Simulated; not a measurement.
# Band gap of MgI2/MgI2 (1T multilayer) from density functionals to GW

What gap does each level of theory give for MgI2/MgI2 (1T multilayer), and in what time?

Calculated with an electronic-structure code; density functionals, hybrids and G0W0, plane waves, PAW.

### Step 1. Starting point

The cell holds 6 atoms: 2 Mg and 4 I. Its edges and angles: a = 4.067 Å, b = 4.067 Å, c = 43.100 Å, α = 90.0°, β = 90.0°, γ = 120.0°. It derives from I2Mg1. Regions: layer 1 (MgI2), 3 atoms (1 Mg and 2 I); layer 2 (MgI2), 3 atoms (1 Mg and 2 I). Vacuum lies along c.

The structure was relaxed with PBEsol-D3(BJ). At the settings of the band run the largest force is still 0.07 eV/Å. The runs that relaxed it are not among those shown. Spin-orbit coupling is left out unless a step names it. The default PAW set here is soft_2. Its files were made with PBE. The Coulomb interaction is cut off across the vacuum.

### Step 2. PBEsol on the 6×6×1 mesh

Levels along a band path and on the mesh show where this functional puts the band edges.

This step: DFT, PBEsol, plane waves, PAW.

input.yaml

```yaml
crystal:
  lattice:
    - [4.0666847973, 0.0, 0.0]
    - [-2.0333423986, 3.5218523436, 0.0]
    - [0.0, 0.0, 43.1]
  atoms:
    - { symbol: Mg, position: [0.0, 0.0, 0.4233971977] }
    - { symbol: I, position: [0.3333333333, 0.6666666667, 0.4622465358] }
    - { symbol: I, position: [0.6666666667, 0.3333333333, 0.384465235] }
    - { symbol: Mg, position: [0.0, 0.0, 0.5766028023] }
    - { symbol: I, position: [0.3333333333, 0.6666666667, 0.615534765] }
    - { symbol: I, position: [0.6666666667, 0.3333333333, 0.5377534642] }
  periodic: [true, true, false]
kpoints:
  mp_grid: { grid: [6, 6, 1] }
  band_path:
    path:
      - [0, 0, 0]
      - [0.5, 0, 0]
      - [0.3333333333333, 0.3333333333333, 0]
      - [0, 0, 0]
    npoints: 10
hamiltonian:
  xc: pbesol
scf:
  occupations: { method: fermi_dirac, width: 0.02 }
  n_extra_bands: 6
output:
  eigenvalues: true
  forces: true
  stress: true
  write_density: true
  write_potential: true
  elf: true
  volumetric_format: npy
```

Launch:

```
dft run input.yaml --threads 8 --pin off --max-ram 17510MiB --backend cpu --events-out ev --progress --plain --runs-dir out
```

Numbers of over 12 decimals in the logs are rounded to 6 here.

What it wrote:

```text
scf.n_extra_bands = 6 over 44 filled bands (N_el = 88.0): the run solves 50 bands
Engine: dft, aarch64-unknown-linux-gnu
Pseudopotentials: kind: paw
Pseudopotential: Mg, paw, valence charge 10, recommended cutoff 420 eV (normal), Mg.paw
Pseudopotential: I, paw, valence charge 17, recommended cutoff 420 eV (normal), I.paw
Functional definition: PBEsol
  exchange = pbesol_x
  correlation = pbesol_c
Crystal: 6 atoms, lattice volume = 617.290 Å³
Basis set: ecut = 420 eV, 12025 PW (Γ), exchange–correlation on 60×60×600 points (8 copies of the dense FFT grid, shifted against one another)
Bands: 50, of which v1, the nominal top of the filled ones, is band 44 counted from 1 (43 counted from 0)
Symmetry: 12 space group operations
Space group: P-3m1 (ITA 164), of the structure as read, at distance tolerance 8.5e-5 Å
k-points: 7 of 36
Non-local potential: Mg, projectors of the file, l = 0: 3, l = 1: 2, l = 2: 1
Non-local potential: I, projectors of the file, l = 0: 2, l = 1: 2, l = 2: 2, l = 3: 2
PAW form: soft (Blöchl's): semilocal exchange-correlation on the pseudo side does not see the compensation charge
PAW frozen core: Mg, regenerated for the run's functional, and the local potential with it (the file was generated under x = pbe(κ = 0.804, μ = 0.219515), c = pbe(β = 0.066725))
PAW frozen core: I, regenerated for the run's functional, and the local potential with it (the file was generated under x = pbe(κ = 0.804, μ = 0.219515), c = pbe(β = 0.066725))
PAW one-centre angular grid: Mg, 110 points (default); XC on 64 Gauss nodes
PAW one-centre angular grid: I, 590 points (default); XC on 64 Gauss nodes
Initial density: superposition of atomic densities (neutral atoms: chi_scale 0, normalization atom), corrected by the library's trained network
Initial wavefunctions: pseudopotential atomic-orbital guess
Functional: x = pbesol(κ = 0.804, μ = 0.123457), c = pbesol(β = 0.046)
SCF iter   1: F=—  HF=-33559.593101 eV  |F-HF|=—  |Δ(HF+E_count)|=         —  Δρ=1.30e-3  dr2=1.68e-2  ethr=1.77e-3  ⟨swp⟩=24.0  Hψ=2450  notcnv=0
preconditioner: auto → Resta (q_TF=auto, 1.972 Å⁻¹)  ε∞=1.8  [insulator: Δε(μ)=3.512 eV  Ē_g=9.541 eV  σ=0.020 eV  W_gap=1.00  n_scr=92 (ndim 8)  ℏωp=8.5 eV  f_vac=0.683  D(μ)=0.00/eV (n_scr^D=0)  ε∞_Penn≈1.8  vacuum switching on, ρ_ref=6.6e-3 e/Å³]
SCF iter   2: F=—  HF=-33559.586048 eV  |F-HF|=—  |Δ(HF+E_count)|=   7.05e-3  Δρ=6.15e-4  dr2=3.02e-3  ethr=1.91e-5  ⟨swp⟩=5.3  Hψ=994  notcnv=0  defer=11
SCF iter   3: F=—  HF=-33559.586234 eV  |F-HF|=—  |Δ(HF+E_count)|=   1.86e-4  Δρ=2.86e-4  dr2=9.37e-4  ethr=3.43e-6  ⟨swp⟩=3.9  Hψ=735  notcnv=0  defer=11
SCF iter   4: F=—  HF=-33559.586374 eV  |F-HF|=—  |Δ(HF+E_count)|=   1.40e-4  Δρ=1.04e-4  dr2=7.72e-5  ethr=1.06e-6  ⟨swp⟩=2.6  Hψ=446  notcnv=0  defer=11
SCF iter   5: F=—  HF=-33559.586396 eV  |F-HF|=—  |Δ(HF+E_count)|=   2.19e-5  Δρ=2.19e-5  dr2=6.35e-6  ethr=8.77e-8  ⟨swp⟩=3.1  Hψ=561  notcnv=0  defer=11
SCF iter   6: F=—  HF=-33559.586399 eV  |F-HF|=—  |Δ(HF+E_count)|=   3.26e-6  Δρ=7.41e-6  dr2=2.17e-7  ethr=7.21e-9  ⟨swp⟩=3.0  Hψ=516  notcnv=0  defer=11
SCF iter   7: F=-33559.586401 eV  HF=-33559.586401 eV  |F-HF|=7.04e-8  |Δ(HF+E_count)|=   1.99e-6  Δρ=1.69e-6  dr2=2.10e-8  ethr=1.14e-10  ⟨swp⟩=28.0  Hψ=3250  notcnv=0
SCF 1 converged in 7 iterations: F = -33559.586401 eV  dr2 = 2.10e-8
[...]
NSCF: frozen V_eff on 31 k-points
SCF converged after 7 iterations
Free energy (F): -33559.586401 eV
Harris-Foulkes:  -33559.586401 eV  (|F-HF|=7.04e-8)
Internal energy: -33559.586401 eV  (E = F + TS)
E sigma→0 (E₀):  -33559.586401 eV
Fermi energy:    -4.484446 eV
--- Per-component energies (eV) ---
  E_band       = -3229.086132
  E_kinetic    = 911.302787
  E_local      = -332518.545555  (includes V_loc(G=0)·N_el)
  E_nonlocal   = -161.973045
  E_hartree    = 165427.767788
  E_xc         = -566.949481
  E_vxc        = -589.370912  (∫ρ·V_xc dr)
  E_paw        = -19511.132418  (= ΣΔE_a)
  E_vpaw       = -1726.059893  (= ΣTr[D̂ρ^β])
  E_aug_tail   = 0.000031  (compensation charges beyond the density's cutoff)
  E_ewald      = 152858.177200
  E_core_change = 1.766293  (= ΣΔE_core)
  E_smearing   = -0.000000  (= −TS)
  E_closure    = 0.000000  (closes the sum)
  Σ components = -33559.586401   (vs F -33559.586401, Δ=0.00e0)
--- Forces (eV/Å), atoms counted from 1 ---
  atom   1  Mg    -0.00000000    -0.00000000    -0.03256157
  atom   2  I      0.00000000     0.00000000    -0.03328720
  atom   3  I     -0.00000000    -0.00000000    -0.06878225
  atom   4  Mg     0.00000000     0.00000000     0.03256157
  atom   5  I      0.00000000     0.00000000     0.06878225
  atom   6  I     -0.00000000    -0.00000000     0.03328720
  max |Σ_I F_I| component: 1.39e-17 eV/Å
--- 2D stress c σ (N/m, compression-positive) ---
        1.664819      -0.000000       0.000000
        0.000000       1.664819       0.000000
        0.000000       0.000000       0.000000
  P = ½ c Tr σ = 1.6648 N/m
--- Band table (eV; the first three rows and the last of 7) ---
  k-point 0: bands = [... 40 lower, -6.3195, -6.3195, -6.2456, -6.2456, -2.2677, -1.7167 (-1.7167°), -1.4472 (-1.4472°), -1.3820, ... 2 higher]
  k-point 1: bands = [... 40 lower, -6.8414, -6.5221, -6.4565, -6.3322, -1.5140 (-1.5140°), -1.3584 (-1.3584°), -0.8389 (-0.8389°), -0.6645 (-0.6647°), ... 2 higher]
  k-point 2: bands = [... 40 lower, -7.1038, -6.8092, -6.7682, -6.5950, -2.3376, -2.1034, -1.1596, -0.7614, ... 2 higher]
  k-point 6: bands = [... 40 lower, -7.4739, -7.4739, -6.9779, -6.9779, -2.2449, -1.5822, -0.3669, -0.3669, ... 2 higher]
  ° read free of the cell's end (the report's vacuum.weakly_bound_levels)
```

Run time: 6 s. Hardware: 8 threads of Arm Neoverse V1, shared host; peak memory 1.7 GiB.

The column dr2 measures how far the density is from self-consistency, as an energy; F and HF (Harris–Foulkes) agree once it is small.

Numbers from this step:

```
filled bands                    : 44
gap                             : 3.530 eV
valence top at                  : Γ
conduction bottom at            : M
least direct gap                : 3.978 eV
cell height                     : 43.1 Å
thickness between outer atoms   : 9.959 Å
ionisation potential (top face) : 6.246 eV
electron affinity (top face)    : 2.716 eV
```

Over mesh and path the gap is 3.530 eV, from k = Γ to k = (0.500, 0.000, 0.000). The least direct gap found is 3.978 eV, at k = Γ.

### Step 3. PBEsol+SOC on the 6×6×1 mesh

This run has two-component orbitals with spin-orbit coupling.

This step: DFT, PBEsol with spin-orbit coupling, plane waves, PAW.

input.yaml: that of step 2 with these lines changed.

```diff
@@ -16,8 +16,4 @@
   band_path:
-    path:
-      - [0, 0, 0]
-      - [0.5, 0, 0]
-      - [0.3333333333333, 0.3333333333333, 0]
-      - [0, 0, 0]
-    npoints: 10
+    path: [[0.0, 0.0, 0.0], [0.5, 0.0, 0.0], [0.3333333333, 0.3333333333, 0.0]]
+    npoints: 1
 hamiltonian:
@@ -25,4 +21,7 @@
 scf:
-  occupations: { method: fermi_dirac, width: 0.02 }
-  n_extra_bands: 6
+  occupations: { method: fixed }
+  n_extra_bands: 12
+magnetization:
+  noncollinear: true
+  spin_orbit: true
 output:
```

What it wrote:

```text
[...]
non-collinear run that drives no moment, with spin-orbit: no starting moment large enough to seed its density (crystal.atoms[].spin), no starting occupations that ask for one, no magnetisation constraint and no magnetic field, so the semilocal B_xc is pinned to zero
Crystal: 6 atoms, lattice volume = 617.290 Å³
Basis set: ecut = 420 eV, 12025 PW (Γ), exchange–correlation on 60×60×600 points (8 copies of the dense FFT grid, shifted against one another)
Bands: 100, of which v1, the nominal top of the filled ones, is band 88 counted from 1 (87 counted from 0)
Symmetry: 12 space group operations + 12 with time reversal
[...]
k-points: 7 of 36
Projection manifold: j_resolved (fully-relativistic pseudo-atomic orbitals)
[...]
iter 1 solved again at ethr=1.06e-3 eV; its pass at ethr=3.10e-3 eV (dr2=9.36e-1 eV) is discarded
[...]
atom   5  I      0.00000000     0.00000000     0.08080211
  atom   6  I     -0.00000000    -0.00000000     0.02178471
  max |Σ_I F_I| component: 1.73e-18 eV/Å
--- 2D stress c σ (N/m, compression-positive) ---
        1.759682      -0.000000       0.000000
       -0.000000       1.759682       0.000000
        0.000000       0.000000       0.000000
  P = ½ c Tr σ = 1.7597 N/m
--- Band table (eV; the first three rows and the last of 7) ---
  k-point 0: bands = [... 84 lower, -5.9472, -5.9472, -5.8706, -5.8706, -2.2545, -2.2545, -1.7033 (-1.7033°), -1.7033 (-1.7033°), ... 8 higher]
  k-point 1: bands = [... 84 lower, -6.2951, -6.2951, -6.0785, -6.0785, -1.5049 (-1.5049°), -1.5049 (-1.5049°), -1.3501 (-1.3501°), -1.3501 (-1.3501°), ... 8 higher]
  k-point 2: bands = [... 84 lower, -6.5771, -6.5771, -6.3655, -6.3655, -2.3281, -2.3281, -2.0943, -2.0943, ... 8 higher]
  k-point 6: bands = [... 84 lower, -7.0318, -7.0318, -6.8445, -6.8445, -2.2420, -2.2420, -1.5835, -1.5835, ... 8 higher]
  ° read free of the cell's end (the report's vacuum.weakly_bound_levels)
[key lines of the parts left out:]
SCF converged after 9 iterations
Magnetization: |M| = 0.0000 μB,  M = (+0.0000, +0.0000, +0.0000) μB
Free energy (F): -33571.529007 eV
Fermi energy:    -5.870558 eV
```

Wall time 35 s (8 threads); peak memory 4.5 GiB.

This step gave:

```
gap                             : 3.165 eV
valence top at                  : Γ
conduction bottom at            : M
least direct gap                : 3.616 eV
cell height                     : 43.1 Å
thickness between outer atoms   : 9.959 Å
ionisation potential (top face) : 5.871 eV
electron affinity (top face)    : 2.706 eV
```

Over mesh and listed points the gap is 3.165 eV, from k = Γ to k = (0.500, 0.000, 0.000). The least direct gap found is 3.616 eV, at k = Γ. PBEsol+SOC against PBEsol: 3.165 − 3.530 = −0.365 eV, with the same mesh, set of files (read in its fully relativistic form for the spin-orbit run) and cutoff, and both edges at the same k points. The spin-orbit run sees mesh and listed points alone, so its gap is an upper bound: the coupling can move an edge off these points, and the change over the zone, its sign included where it is small, is not known.

### Step 4. HSE06 on the 3×3×1 mesh

HSE06 mixes in a quarter of exact exchange at short range.

This step: DFT, HSE06, plane waves, PAW.

input.yaml: that of step 3 with these lines changed.

```diff
@@ -14,3 +14,3 @@
 kpoints:
-  mp_grid: { grid: [6, 6, 1] }
+  mp_grid: { grid: [3, 3, 1] }
   band_path:
@@ -19,16 +19,7 @@
 hamiltonian:
-  xc: pbesol
+  xc: hse06
 scf:
   occupations: { method: fixed }
-  n_extra_bands: 12
-magnetization:
-  noncollinear: true
-  spin_orbit: true
+  n_extra_bands: 6
 output:
   eigenvalues: true
-  forces: true
-  stress: true
-  write_density: true
-  write_potential: true
-  elf: true
-  volumetric_format: npy
```

What it wrote:

```text
[...]
davidson cushion auto → on  (no smearing: the cushion is to keep the highest requested band from converging to the state above it; pin scf.eigensolver.cushion to override)
Crystal: 6 atoms, lattice volume = 617.290 Å³
Basis set: ecut = 420 eV, 12025 PW (Γ)
Bands: 50, of which v1, the nominal top of the filled ones, is band 44 counted from 1 (43 counted from 0)
Symmetry: 12 space group operations
[...]
k-points: 3 of 9
[...]
Internal energy: -33925.001969 eV  (E = F + TS)
E sigma→0 (E₀):  -33925.001969 eV
Fermi energy:    -6.860032 eV
[...]
--- Band table (eV) ---
  k-point 0: bands = [... 40 lower, -6.9380, -6.9380, -6.8600, -6.8600, -1.7375, -1.2236, -0.9307, -0.8532, ... 2 higher]
  k-point 1: bands = [... 40 lower, -7.7545, -7.4366, -7.4096, -7.2277, -1.9074, -1.6700, -0.7253, -0.2737, ... 2 higher]
  k-point 2: bands = [... 40 lower, -8.1426, -8.1426, -7.6202, -7.6202, -1.8393, -1.1418, 0.1013, 0.1013, ... 2 higher]
  the weakly bound empty levels are not read free of the cell's end (exact_exchange)
[key lines of the parts left out:]
Free energy (F): -33925.001969 eV
```

The job ended after 50 s (8 threads; peak memory 5 GiB; 5.9 min of CPU time).

This step gave:

| Quantity | Value |
| --- | --- |
| gap | 4.553 eV |
| valence top at | Γ |
| conduction bottom at | M |
| least direct gap | 5.066 eV |
| ionisation potential (top face) | 6.860 eV |
| electron affinity (top face) | 2.307 eV |
| exact-exchange fraction | 0.25 |

Over mesh and listed points the gap is 4.553 eV, from k = Γ to k = (0.500, 0.000, 0.000). The least direct gap found is 5.066 eV, at k = (0.500, 0.000, 0.000). On the 3×3×1 mesh alone the same run gives 4.953 eV, so that mesh misses an edge of HSE06: 4.953 − 4.553 = +0.400 eV. HSE06 against PBEsol: 4.553 − 3.530 = +1.023 eV. The runs also differ in mesh (6×6×1 and 3×3×1), so how much of this comes from the functional alone is not known.

### Step 5. G0W0@PBEsol, 3×3×1 mesh, 734 empty bands, screening to 65 eV

G0W0 replaces the xc potential by a self-energy built once from the orbitals of the start. Levels are corrected in the window of bands that the input names, at points of the mesh.

This step: G0W0 on PBEsol, plane waves, PAW.

input.yaml: that of step 4 with these lines changed.

```diff
@@ -15,11 +15,12 @@
   mp_grid: { grid: [3, 3, 1] }
-  band_path:
-    path: [[0.0, 0.0, 0.0], [0.5, 0.0, 0.0], [0.3333333333, 0.3333333333, 0.0]]
-    npoints: 1
 hamiltonian:
-  xc: hse06
+  xc: pbesol
 scf:
   occupations: { method: fixed }
-  n_extra_bands: 6
-output:
-  eigenvalues: true
+  convergence: { dr2_threshold: 1.0e-10 }
+gw:
+  n_empty_bands: 734
+  ecut_chi: 65.0
+  qp_bands: [v2, c2]
+  qp_kpoints: band_edges
+  screening: { model: contour_deformation }
```

What it wrote:

```text
[...]
Crystal: 6 atoms, lattice volume = 617.290 Å³
Basis set: ecut = 420 eV, 12025 PW (Γ)
Bands: 53, of which v1, the nominal top of the filled ones, is band 44 counted from 1 (43 counted from 0)
Symmetry: 12 space group operations
[...]
k-points: 3 of 9
[...]
1    45     -2.3222    -6.5083    -3.5326   -10.8238  0.8058    -1.5312    -1.5392  root
     1    46     -2.0883    -6.2796    -3.5936   -10.6776  0.8043    -1.2750    -1.2839  root
     2    43     -6.9406   -17.1738     1.8685   -14.4025  0.7852    -7.8560    -7.8434  root
     2    44     -6.9406   -17.1738     1.8685   -14.4025  0.7852    -7.8560    -7.8434  root
     2    45     -2.2296    -6.4755    -3.4078   -10.5996  0.8076    -1.5068    -1.5133  root
     2    46     -1.5663    -7.2290    -3.5653   -11.6640  0.8002    -0.6855    -0.6966  root
[key lines of the parts left out:]
SCF converged after 9 iterations
Free energy (F): -33559.247760 eV
Fermi energy:    -6.207103 eV
```

Elapsed: 98 s, on 8 threads; peak memory 5.8 GiB; 12 min of CPU time.

This step gave:

```yaml
bands_summed: 778
plane_waves_in_the_screening_matrix: 759
g0w0_gap_over_the_corrected_points: 5.571 eV
k_of_the_valence_top: 0, 0, 0
k_of_the_conduction_bottom: 0, 0.3333, 0
starting_gap_on_the_mesh: 3.885 eV
z_at_the_valence_top: 0.7881
z_at_the_conduction_bottom: 0.8058
least_direct_g0w0_gap_over_the_corrected_points: 5.670 eV
```

Over all 3 irreducible mesh points the G0W0 gap is 5.571 eV, from k = Γ to k = (0.000, 0.333, 0.000). The PBEsol gap of this run on the mesh is 3.885 eV. The two states that bound the G0W0 gap lie that far apart at the start, so the correction of the gap is 5.571 − 3.885 = +1.686 eV.

### Step 6. The ladder

Each gap is the least one over the points named; times are wall times on shared hosts, not benchmarks. A G0W0 time includes the run's own self-consistent start. Runs with listed points see these and the mesh alone, so an edge that moves elsewhere is missed. Rows marked * are further runs, not shown as steps, whose inputs differ from the G0W0 step on the same start in the columns given; solver thresholds can differ too.

| level | mesh | files, cutoff | bands summed, screening | points | gap (eV) | valence top | conduction bottom | least direct gap (eV) | time |
| --- | --- | --- | --- | --- | --- | --- | --- | --- | --- |
| PBEsol | 6×6×1 | soft_2 PAW, 420 eV | - | mesh and path | 3.530 | Γ | (0.500, 0.000, 0.000) | 3.978 | 6 s |
| PBEsol+SOC | 6×6×1 | soft_2 PAW, 420 eV | - | mesh and listed points | 3.165 | Γ | (0.500, 0.000, 0.000) | 3.616 | 35 s |
| HSE06 | 3×3×1 | soft_2 PAW, 420 eV | - | mesh and listed points | 4.553 | Γ | (0.500, 0.000, 0.000) | 5.066 | 50 s |
| G0W0@PBEsol* | 3×3×1 | soft_2 PAW, 420 eV | 346, 36 eV | all 3 irreducible mesh points | 5.439 | Γ | (0.000, 0.333, 0.000) | 5.479 | 23 s |
| G0W0@PBEsol | 3×3×1 | soft_2 PAW, 420 eV | 778, 65 eV | all 3 irreducible mesh points | 5.571 | Γ | (0.000, 0.333, 0.000) | 5.670 | 98 s |

### Step 7. Results

```
PBEsol, over mesh and path                                         : 3.530 eV
PBEsol+SOC, over mesh and listed points                            : 3.165 eV
HSE06, over mesh and listed points                                 : 4.553 eV
G0W0@PBEsol (778 bands, 3×3×1), over all 3 irreducible mesh points : 5.571 eV
known limits                                                       : finite bands, screening cutoff and k mesh; no spin-orbit coupling in G0W0; screening cutoff under 40 eV in some runs
```

**Reading.** The rows run from 3.165 eV (PBEsol+SOC) to 5.571 eV (G0W0@PBEsol (778 bands, 3×3×1)). They differ in mesh, bands and screening cutoff of G0W0 and the points over which the gap was sought as well as in level, so only pairs that share these are like for like. PBEsol+SOC against PBEsol: 3.165 − 3.530 = −0.365 eV, with the same mesh, set of files (read in its fully relativistic form for the spin-orbit run) and cutoff, and both edges at the same k points. The spin-orbit run sees mesh and listed points alone, so its gap is an upper bound: the coupling can move an edge off these points, and the change over the zone, its sign included where it is small, is not known. G0W0@PBEsol (778 bands, 3×3×1) moves the gap of its own start on the mesh by 5.571 − 3.885 = +1.686 eV, between the same two levels. Over mesh and path, PBEsol puts the conduction bottom at k = (0.500, 0.000, 0.000), where no G0W0 correction was computed. The G0W0 gap over the whole zone is therefore not known from this run; at its settings it can only be equal to or under the 5.571 eV found, and no correction is carried over from another point. For the start itself the gap is 3.530 eV over mesh and path and 3.885 eV on the mesh of the G0W0 run, in runs that differ in mesh (6×6×1 and 3×3×1). What spin-orbit coupling does to the G0W0 levels was not computed, so no sum with the G0W0 gap is formed. For G0W0@PBEsol: from 346 bands and 36 eV to 778 bands and 65 eV the gap moves by 5.571 − 5.439 = +0.132 eV; bands and screening cutoff rise together, so their parts are not told apart. Two runs can't test a law of convergence, so the limit is not known. The G0W0 runs are scalar-relativistic. No pair of G0W0 runs that differ in the mesh alone is shown (3×3×1 is a supercell whose nearest images lie 12 Å apart), so the error from the mesh is not known here. G0W0 is shown with one set of atomic data (soft_2 PAW), so the error from the files is not known here. A screening cutoff under 40 eV is crude: G0W0@PBEsol with 346 bands at 36 eV.

[Paths, hosts, dates, memory and timing lines, banners, echoed tables and standing remarks are left out of the program output.]

[Logs are printed without paths, hosts, clocks, repeated set-up lines and the standing remarks that a program may print on its own settings, such as how far it seeks lower states.]

[Runs of the session that timed out or met a known fault of the program may be left out.]

[Cells called generated may have been cut or substituted from an entry of the Crystallography Open Database or the Materials Project.]

[Hosts, paths, dates, database ids (printed as entryN), source tags and the programs' standing remarks are cut or masked in the printed files.]
